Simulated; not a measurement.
# Dielectric response of Na2S (111) films

Wanted: ε of antifluorite Na2S (111) by finite fields on slabs, and the band edges against the vacuum where run.

Main program and level: unnamed code; plane-wave DFT, PBE, built-in PAW, in the first sound run; inputs show where later runs differ.

Report form: the programs' logs are mostly left out.

## Step 1: The starting structure

The cell holds 6 atoms: 4 Na and 2 S. Its edges and angles: a = 4.624 Å, b = 4.624 Å, c = 23.664 Å, α = 90.0°, β = 90.0°, γ = 120.0°. It derives from Na2S (antifluorite Na2S). Vacuum lies along c.

## Step 2: Relaxing the slab, 6 atoms, units 2

The structure is relaxed first, because levels and dipoles at a surface follow the positions of the outer atoms.

input.yaml reads:

```yaml
crystal:
  lattice:
    - [4.62447835, 0.0, 0.0]
    - [-2.31223917, 4.00491573, 0.0]
    - [0.0, 0.0, 23.6638061408]
  atoms:
    - { symbol: Na, position: [0.66666667, 0.33333333, 0.3803276593] }
    - { symbol: S, position: [0.33333333, 0.66666667, 0.4202184395] }
    - { symbol: Na, position: [0.0, 0.0, 0.4601092198] }
    - { symbol: Na, position: [0.33333333, 0.66666667, 0.5398907802] }
    - { symbol: S, position: [0.0, 0.0, 0.5797815605] }
    - { symbol: Na, position: [0.66666667, 0.33333333, 0.6196723407] }
kpoints:
  mp_grid: { grid: [6, 6, 1] }
hamiltonian:
  xc: pbe
scf:
  occupations: { method: fixed }
  convergence: { dr2_threshold: 1.0e-09 }
efield:
  axis: 3
  dipole_correction: true
  ramp_position: 0.97
  ramp_width: 0.06
relax:
  f_tol: 0.003
  max_steps: 100
output:
  eigenvalues: true
  write_potential: true
  write_density: true
  volumetric_format: npy
```

On the command line:

```
$ dft run input.yaml --threads 8 --pin off --max-ram 12288MiB --backend cpu --events-out ev --progress --plain --runs-dir out
```

Wall time 10 s (8 threads of Arm Neoverse N1, shared host); peak memory 0.8 GiB.

The steps of the relaxation:

| step | energy less that of the first step (eV) | largest force component (eV/Å) |
| --- | --- | --- |
| 1 | 0.0000 | 0.2417 |
| 2 | -0.0192 | 0.0521 |
| 3 | -0.0202 | 0.0031 |
| 4 | -0.0202 | 0.0004 |

The run keeps the 6 symmetry operations that it works with, so distortions that break them were not tested.

The atoms that moved most (Å):

| atom | dx | dy | dz | length |
| --- | --- | --- | --- | --- |
| Na6 | 0.000 | 0.000 | -0.070 | 0.070 |
| Na1 | 0.000 | 0.000 | 0.070 | 0.070 |
| S5 | 0.000 | 0.000 | 0.036 | 0.036 |
| S2 | 0.000 | 0.000 | -0.036 | 0.036 |
| Na3 | 0.000 | 0.000 | 0.017 | 0.017 |
| Na4 | 0.000 | 0.000 | -0.017 | 0.017 |

Final coordinates:

```xyz
6
Lattice="4.6245 0.0000 0.0000 -2.3122 4.0049 0.0000 0.0000 0.0000 23.6638" Properties=species:S:1:pos:R:3
Na    2.3122    1.3350    9.0698
S     0.0000    2.6699    9.9078
Na    0.0000    0.0000   10.9051
Na    0.0000    2.6699   12.7587
S     0.0000    0.0000   13.7560
Na    2.3122    1.3350   14.5940
```

Numbers from this step:

| Item | Value |
| --- | --- |
| gap on the k-mesh | 2.387 eV |
| dipole along the normal | -5.43e-8 e·Å |
| ionisation energy, upper face | 4.017 eV |
| electron affinity, upper face | 1.630 eV |

Running mean over 3.776 Å of the planar mean; the ramp of the sawtooth is left out. Table of electron's electrostatic potential energy less the highest filled level by z:

z (Å), electron's electrostatic potential energy less the highest filled level (eV) and a bar from the least value:
```
        3       4.02 ##############################
        4       4.02 ##############################
        5       4.01 ##############################
        6       3.98 ##############################
        7       3.54 ###########################
        8       1.93 ################
        9       0.46 ######
       10      -0.24 #
       11      -0.38 
       12      -0.24 #
       13      -0.38 
       14      -0.15 ##
       15       0.93 #########
       16       2.48 ####################
       17       3.84 #############################
       18       4.00 ##############################
       19       4.01 ##############################
       20       4.02 ##############################
```

The relaxation took 4 steps and lowered the energy by 0.020 eV; the largest force on the free atoms ends at 3.6e-4 eV/Å.

The gap is 2.39 eV, with the valence edge 4.02 eV and the conduction edge 1.63 eV under the upper vacuum level.

## Step 3: Single point, 6 atoms, units 2, field 0.1 V/Å

A sawtooth potential applies the field, turning back in the middle of the vacuum. With the dipole correction the typed value is the field outside the slab. The induced dipole is small, so the SCF threshold is tight.

input.yaml reads:

```yaml
crystal:
  lattice:
    - [4.6244783498, -2.9e-09, 0.0]
    - [-2.3122391724, 4.0049157316, 0.0]
    - [0.0, 0.0, 23.6638061408]
  atoms:
    - { symbol: Na, position: [0.6666666667, 0.3333333333, 0.3832767451] }
    - { symbol: S, position: [0.3333333333, 0.6666666667, 0.4186917241] }
    - { symbol: Na, position: [0.0, 0.0, 0.4608339681] }
    - { symbol: Na, position: [0.3333333333, 0.6666666667, 0.5391660331] }
    - { symbol: S, position: [0.0, 0.0, 0.5813082763] }
    - { symbol: Na, position: [0.6666666667, 0.3333333333, 0.6167232534] }
kpoints:
  mp_grid: { grid: [6, 6, 1] }
hamiltonian:
  xc: pbe
scf:
  occupations: { method: fixed }
  convergence: { dr2_threshold: 1.0e-10 }
efield:
  axis: 3
  dipole_correction: true
  ramp_position: 0.97
  ramp_width: 0.06
  amplitude: 0.1
output:
  write_potential: true
  write_density: true
  volumetric_format: npy
```

Run time: 2.7 s. Hardware: 8 threads; peak memory 0.74 GiB; 19 s of CPU time.

This step gave:

- gap on the k-mesh: 2.331 eV
- dipole along the normal: 0.06333 e·Å

The dipole is 0.0633 e·Å, and the gap on the mesh 2.331 eV.

## Step 4: Atoms held, 6 atoms, units 2, field -0.1 V/Å

input.yaml: that of step 3 with these lines changed.

```diff
@@ -24,3 +24,3 @@
   ramp_width: 0.06
-  amplitude: 0.1
+  amplitude: -0.1
 output:
```

Elapsed: 2.7 s, on 8 threads; peak memory 0.74 GiB.

The dipole is -0.0633 e·Å, and the gap on the mesh 2.331 eV.

## Step 5: Response with the atoms held, 6 atoms, units 2

This step: plane-wave DFT, PBE, built-in PAW; response to a field along the normal, atoms held.

The two fields give this film's response with the atoms held: the electronic part.

This step gave:

```yaml
equivalent_conductor_thickness_p_eps_0ae: 6.188 Å
distance_between_the_outer_atoms: 5.524 Å
thickness: 7.552 Å
```

Local field over the applied field, running mean. From the potentials at -0.1 and 0.1 V/Å; running mean over 3.776 Å, taken twice. Local field over applied field against z:

| z (Å) | local field over applied field |
| --- | --- |
| 4.5 | 0.981 |
| 5.0 | 0.966 |
| 5.5 | 0.936 |
| 6.0 | 0.890 |
| 6.5 | 0.829 |
| 7.0 | 0.753 |
| 7.5 | 0.666 |
| 8.0 | 0.575 |
| 8.5 | 0.488 |
| 9.0 | 0.412 |
| 9.5 | 0.351 |
| 10.0 | 0.306 |
| 10.5 | 0.276 |
| 11.0 | 0.261 |
| 11.5 | 0.255 |
| 12.0 | 0.255 |
| 12.5 | 0.258 |
| 13.0 | 0.270 |
| 13.5 | 0.294 |
| 14.0 | 0.334 |
| 14.5 | 0.390 |
| 15.0 | 0.462 |
| 15.5 | 0.546 |
| 16.0 | 0.637 |
| 16.5 | 0.726 |
| 17.0 | 0.806 |
| 17.5 | 0.872 |
| 18.0 | 0.922 |
| 18.5 | 0.958 |
| 19.0 | 0.979 |
| 19.5 | 0.941 |

Electrons, planar mean, per unit field. Induced electron density against z:

| z (Å) | induced electron density (e/Å³ per V/Å) |
| --- | --- |
| 4.5 | 1.1e-5 |
| 5.0 | 2.8e-5 |
| 5.5 | 6.8e-5 |
| 6.0 | 1.6e-4 |
| 6.5 | 3.5e-4 |
| 7.0 | 7.2e-4 |
| 7.5 | 0.00139 |
| 8.0 | 0.00235 |
| 8.5 | 0.00304 |
| 9.0 | 0.00203 |
| 9.5 | -3.7e-5 |
| 10.0 | 1.3e-4 |
| 10.5 | -8.8e-4 |
| 11.0 | -0.00253 |
| 11.5 | -0.00178 |
| 12.0 | 9.6e-4 |
| 12.5 | 0.00256 |
| 13.0 | 0.00163 |
| 13.5 | -9.3e-5 |
| 14.0 | 1.7e-4 |
| 14.5 | -0.00128 |
| 15.0 | -0.00294 |
| 15.5 | -0.00267 |
| 16.0 | -0.00168 |
| 16.5 | -9.0e-4 |
| 17.0 | -4.4e-4 |
| 17.5 | -2.1e-4 |
| 18.0 | -9.0e-5 |
| 18.5 | -3.8e-5 |
| 19.0 | -1.5e-5 |
| 19.5 | -5.9e-6 |

By hand: between -0.1 and 0.1 V/Å the dipole changes by 0.1267 e·Å, a slope of 0.6334 e·Å²/V. A perfect conductor of thickness t has p = ε₀AEt, so t = 180.95 × 0.6334 / 18.521 = 6.19 Å (e/ε₀ = 180.95 V·Å, A in Å²).

The induced dipole is that of a conductor 6.19 Å thick.

## Step 6: Relaxing in the field, 6 atoms, field 0.05 V/Å

This step: plane-wave DFT, PBE, built-in PAW.

Now the atoms may follow the field. A weak field makes forces of meV/Å to tens of meV/Å, so the force tolerance is set well below the usual one.

input.yaml: that of step 4 with these lines changed.

```diff
@@ -24,3 +24,6 @@
   ramp_width: 0.06
-  amplitude: -0.1
+  amplitude: 0.05
+relax:
+  f_tol: 0.0006
+  max_steps: 70
 output:
```

The job ended after 5.2 s (8 threads; peak memory 0.75 GiB).

Hardly anything moved in the relaxation; the energy changed by under 0.2 meV an atom.

Numbers from this step:

```
gap on the k-mesh       : 2.382 eV
dipole along the normal : 0.03948 e·Å
```

The relaxation took 3 steps and lowered the energy by 2.0e-4 eV; the largest force on the free atoms ends at 2.5e-4 eV/Å.

The dipole is 0.0395 e·Å, and the gap on the mesh 2.382 eV.

## Step 7: Relaxing in the field, 6 atoms, field -0.05 V/Å

The opposite sign, again from the field-free geometry; the difference of the two cancels what relaxes without a field.

input.yaml: that of step 6 with these lines changed.

```diff
@@ -24,3 +24,3 @@
   ramp_width: 0.06
-  amplitude: 0.05
+  amplitude: -0.05
 relax:
```

The job ended after 5.2 s (8 threads; peak memory 0.75 GiB).

No atom moved by 0.005 Å in the relaxation.

The relaxation took 3 steps and lowered the energy by 2.0e-4 eV; the largest force on the free atoms ends at 2.5e-4 eV/Å.

The dipole is -0.0395 e·Å, and the gap on the mesh 2.382 eV.

## Step 8: Response with the atoms relaxed, 6 atoms, units 2

This step: plane-wave DFT, PBE, built-in PAW; response to a field along the normal, atoms relaxed.

The two relaxed runs give the static response.

This step gave:

- equivalent conductor thickness p/(ε₀AE): 7.714 Å
- distance between the outer atoms: 5.525 Å

Local field over the applied field, running mean. From the potentials at -0.05 and 0.05 V/Å; running mean over 3.776 Å, taken twice. Table of local field over applied field by z:

| z (Å) | local field over applied field |
| --- | --- |
| 4.5 | 0.985 |
| 5.0 | 0.977 |
| 5.5 | 0.923 |
| 6.0 | 0.825 |
| 6.5 | 0.744 |
| 7.0 | 0.668 |
| 7.5 | 0.562 |
| 8.0 | 0.443 |
| 8.5 | 0.320 |
| 9.0 | 0.205 |
| 9.5 | 0.190 |
| 10.0 | 0.180 |
| 10.5 | 0.158 |
| 11.0 | 0.139 |
| 11.5 | 0.120 |
| 12.0 | 0.118 |
| 12.5 | 0.131 |
| 13.0 | 0.152 |
| 13.5 | 0.173 |
| 14.0 | 0.190 |
| 14.5 | 0.189 |
| 15.0 | 0.278 |
| 15.5 | 0.404 |
| 16.0 | 0.524 |
| 16.5 | 0.636 |
| 17.0 | 0.720 |
| 17.5 | 0.797 |
| 18.0 | 0.890 |
| 18.5 | 0.969 |
| 19.0 | 0.984 |
| 19.5 | 0.947 |

The induced dipole is that of a conductor 7.71 Å thick.

## Step 9: Relaxation, 9 atoms, units 3

This step: plane-wave DFT, PBE, built-in PAW.

System of this step: Na2S (111), 3 units. The cell holds 9 atoms: 6 Na and 3 S. Cell: a = 4.624 Å, b = 4.624 Å, c = 27.440 Å, α = 90.0°, β = 90.0°, γ = 120.0°. It derives from Na2S (antifluorite Na2S). Vacuum lies along c.

The next thickness, treated alike, so that differences show the interior and the faces cancel.

input.yaml reads:

```yaml
crystal:
  lattice:
    - [4.62447835, 0.0, 0.0]
    - [-2.31223917, 4.00491573, 0.0]
    - [0.0, 0.0, 27.4396769013]
  atoms:
    - { symbol: Na, position: [0.66666667, 0.33333333, 0.3279922002] }
    - { symbol: S, position: [0.33333333, 0.66666667, 0.3623937602] }
    - { symbol: Na, position: [0.0, 0.0, 0.3967953201] }
    - { symbol: Na, position: [0.33333333, 0.66666667, 0.46559844] }
    - { symbol: S, position: [0.0, 0.0, 0.5] }
    - { symbol: Na, position: [0.66666667, 0.33333333, 0.53440156] }
    - { symbol: Na, position: [0.0, 0.0, 0.6032046799] }
    - { symbol: S, position: [0.66666667, 0.33333333, 0.6376062398] }
    - { symbol: Na, position: [0.33333333, 0.66666667, 0.6720077998] }
kpoints:
  mp_grid: { grid: [6, 6, 1] }
hamiltonian:
  xc: pbe
scf:
  occupations: { method: fixed }
  convergence: { dr2_threshold: 1.0e-09 }
efield:
  axis: 3
  dipole_correction: true
  ramp_position: 0.97
  ramp_width: 0.06
relax:
  f_tol: 0.003
  max_steps: 100
output:
  eigenvalues: true
  write_potential: true
  write_density: true
  volumetric_format: npy
  elf: true
```

Run time: 18 s. Hardware: 8 threads; peak memory 1 GiB; 2.3 min of CPU time.

Step by step:

| step | energy less that of the first step (eV) | largest force component (eV/Å) |
| --- | --- | --- |
| 1 | 0.0000 | 0.2401 |
| 2 | -0.0193 | 0.0393 |
| 3 | -0.0200 | 0.0052 |
| 4 | -0.0200 | 0.0007 |

The run keeps the 6 symmetry operations that it works with, so distortions that break them were not tested.

The atoms that moved most (Å):

| atom | dx | dy | dz | length |
| --- | --- | --- | --- | --- |
| Na1 | 0.000 | 0.000 | 0.055 | 0.055 |
| Na9 | 0.000 | 0.000 | -0.055 | 0.055 |
| S2 | 0.000 | 0.000 | -0.048 | 0.048 |
| S8 | 0.000 | 0.000 | 0.048 | 0.048 |
| Na6 | 0.000 | 0.000 | 0.018 | 0.018 |
| Na4 | 0.000 | 0.000 | -0.018 | 0.018 |

The relaxation took 4 steps and lowered the energy by 0.020 eV; the largest force on the free atoms ends at 6.8e-4 eV/Å.

The gap is 2.40 eV, with the valence edge 4.01 eV and the conduction edge 1.61 eV under the upper vacuum level.

## Step 10: Atoms held, 9 atoms, units 3, field 0.1 V/Å

input.yaml reads:

```yaml
crystal:
  lattice:
    - [4.6244783498, -2.9e-09, 0.0]
    - [-2.3122391724, 4.0049157316, 0.0]
    - [0.0, 0.0, 27.4396769013]
  atoms:
    - { symbol: Na, position: [0.6666666667, 0.3333333333, 0.3300086062] }
    - { symbol: S, position: [0.3333333333, 0.6666666667, 0.3606359805] }
    - { symbol: Na, position: [0.0, 0.0, 0.3966233073] }
    - { symbol: Na, position: [0.3333333333, 0.6666666667, 0.4649482851] }
    - { symbol: S, position: [0.0, 0.0, 0.4999999996] }
    - { symbol: Na, position: [0.6666666667, 0.3333333333, 0.5350517151] }
    - { symbol: Na, position: [0.0, 0.0, 0.6033766931] }
    - { symbol: S, position: [0.6666666667, 0.3333333333, 0.639364019] }
    - { symbol: Na, position: [0.3333333333, 0.6666666667, 0.6699913941] }
kpoints:
  mp_grid: { grid: [6, 6, 1] }
hamiltonian:
  xc: pbe
scf:
  occupations: { method: fixed }
  convergence: { dr2_threshold: 1.0e-10 }
efield:
  axis: 3
  dipole_correction: true
  ramp_position: 0.97
  ramp_width: 0.06
  amplitude: 0.1
output:
  write_potential: true
  write_density: true
  volumetric_format: npy
```

Run time: 4.8 s. Hardware: 8 threads; peak memory 0.97 GiB.

The dipole is 0.0912 e·Å, and the gap on the mesh 2.263 eV.

## Step 11: Single point, 9 atoms, units 3, field -0.1 V/Å

input.yaml: that of step 10 with these lines changed.

```diff
@@ -27,3 +27,3 @@
   ramp_width: 0.06
-  amplitude: 0.1
+  amplitude: -0.1
 output:
```

Wall time 4.8 s (8 threads); peak memory 0.97 GiB.

The dipole is -0.0912 e·Å, and the gap on the mesh 2.263 eV.

## Step 12: Response with the atoms held, 9 atoms, units 3

This step: plane-wave DFT, PBE, built-in PAW; response to a field along the normal, atoms held.

Local field over the applied field, running mean. From the potentials at -0.1 and 0.1 V/Å; running mean over 3.776 Å, taken twice. Table of local field over applied field by z:

| z (Å) | local field over applied field |
| --- | --- |
| 5 | 0.965 |
| 6 | 0.889 |
| 7 | 0.751 |
| 8 | 0.573 |
| 9 | 0.411 |
| 10 | 0.308 |
| 11 | 0.270 |
| 12 | 0.271 |
| 13 | 0.277 |
| 14 | 0.278 |
| 15 | 0.274 |
| 16 | 0.268 |
| 17 | 0.284 |
| 18 | 0.358 |
| 19 | 0.496 |
| 20 | 0.675 |
| 21 | 0.835 |
| 22 | 0.939 |
| 23 | 0.971 |

The induced dipole is that of a conductor 8.91 Å thick.

## Step 13: Field on, atoms free, 9 atoms, units 3, field 0.05 V/Å

This step: plane-wave DFT, PBE, built-in PAW.

The same pair of relaxations in the field for this thickness.

input.yaml: that of step 11 with these lines changed.

```diff
@@ -27,3 +27,6 @@
   ramp_width: 0.06
-  amplitude: -0.1
+  amplitude: 0.05
+relax:
+  f_tol: 0.0006
+  max_steps: 70
 output:
```

Run time: 9.2 s. Hardware: 8 threads; peak memory 1 GiB.

The steps of the relaxation:

| step | energy less that of the first step (eV) | largest force component (eV/Å) |
| --- | --- | --- |
| 1 | 0.0000 | 0.0275 |
| 2 | -0.0003 | 0.0051 |
| 3 | -0.0003 | 0.0003 |

Forces are held to the 6 operations that the run works with; a distortion that breaks them can't arise in this run.

The relaxed structure:

```cif
data_structure
_symmetry_space_group_name_H-M 'P 1'
_symmetry_Int_Tables_number 1
_cell_length_a 4.6245
_cell_length_b 4.6245
_cell_length_c 27.4397
_cell_angle_alpha 90.000
_cell_angle_beta 90.000
_cell_angle_gamma 120.000
_cell_volume 508.20
loop_
_atom_site_label
_atom_site_type_symbol
_atom_site_fract_x
_atom_site_fract_y
_atom_site_fract_z
_atom_site_occupancy
Na1 Na 0.66667 0.33333 0.33017 1
S2 S 0.33333 0.66667 0.36046 1
Na3 Na 0.00000 0.00000 0.39664 1
Na4 Na 0.33333 0.66667 0.46498 1
S5 S 0.00000 0.00000 0.49985 1
Na6 Na 0.66667 0.33333 0.53508 1
Na7 Na 0.00000 0.00000 0.60342 1
S8 S 0.66667 0.33333 0.63922 1
Na9 Na 0.33333 0.66667 0.67019 1
```

The relaxation took 3 steps and lowered the energy by 2.7e-4 eV; the largest force on the free atoms ends at 3.4e-4 eV/Å.

The dipole is 0.0562 e·Å, and the gap on the mesh 2.386 eV.

## Step 14: Relaxing in the field, 9 atoms, units 3, field -0.05 V/Å

input.yaml: that of step 13 with these lines changed.

```diff
@@ -27,3 +27,3 @@
   ramp_width: 0.06
-  amplitude: 0.05
+  amplitude: -0.05
 relax:
```

It took 9 s on 8 threads; peak memory 1 GiB; 67 s of CPU time.

Step by step:

| step | energy less that of the first step (eV) | largest force component (eV/Å) |
| --- | --- | --- |
| 1 | 0.0000 | 0.0275 |
| 2 | -0.0003 | 0.0051 |
| 3 | -0.0003 | 0.0003 |

Forces are held to the 6 operations that the run works with; a distortion that breaks them can't arise in this run.

The relaxation took 3 steps and lowered the energy by 2.7e-4 eV; the largest force on the free atoms ends at 3.4e-4 eV/Å.

The dipole is -0.0562 e·Å, and the gap on the mesh 2.386 eV.

## Step 15: Response with the atoms relaxed, 9 atoms, units 3

This step: plane-wave DFT, PBE, built-in PAW; response to a field along the normal, atoms relaxed.

Local field over the applied field, running mean. From the potentials at -0.05 and 0.05 V/Å; running mean over 3.776 Å, taken twice. Table of local field over applied field by z:

| z (Å) | local field over applied field |
| --- | --- |
| 4.5 | 0.979 |
| 5.0 | 0.979 |
| 5.5 | 0.923 |
| 6.0 | 0.826 |
| 6.5 | 0.745 |
| 7.0 | 0.669 |
| 7.5 | 0.561 |
| 8.0 | 0.440 |
| 8.5 | 0.316 |
| 9.0 | 0.199 |
| 9.5 | 0.184 |
| 10.0 | 0.171 |
| 10.5 | 0.134 |
| 11.0 | 0.112 |
| 11.5 | 0.120 |
| 12.0 | 0.134 |
| 12.5 | 0.156 |
| 13.0 | 0.166 |
| 13.5 | 0.150 |
| 14.0 | 0.151 |
| 14.5 | 0.167 |
| 15.0 | 0.152 |
| 15.5 | 0.132 |
| 16.0 | 0.118 |
| 16.5 | 0.113 |
| 17.0 | 0.139 |
| 17.5 | 0.174 |
| 18.0 | 0.184 |
| 18.5 | 0.210 |
| 19.0 | 0.332 |
| 19.5 | 0.455 |
| 20.0 | 0.575 |
| 20.5 | 0.679 |
| 21.0 | 0.754 |
| 21.5 | 0.837 |
| 22.0 | 0.935 |
| 22.5 | 0.980 |
| 23.0 | 0.976 |

The induced dipole is that of a conductor 10.99 Å thick.

(Part 1 of 2 ends here.)

[Logs are printed without paths, hosts, clocks, repeated set-up lines and the standing remarks that a program may print on its own settings, such as how far it seeks lower states.]

[Hosts, paths, dates, database ids (printed as entryN), source tags and the programs' standing remarks are cut or masked in the printed files.]

[Maps of the electrostatic potential energy from the program leave out the sawtooth potential of an applied field or a dipole correction, so their vacuum need not be flat; planar profiles and work functions include it.]
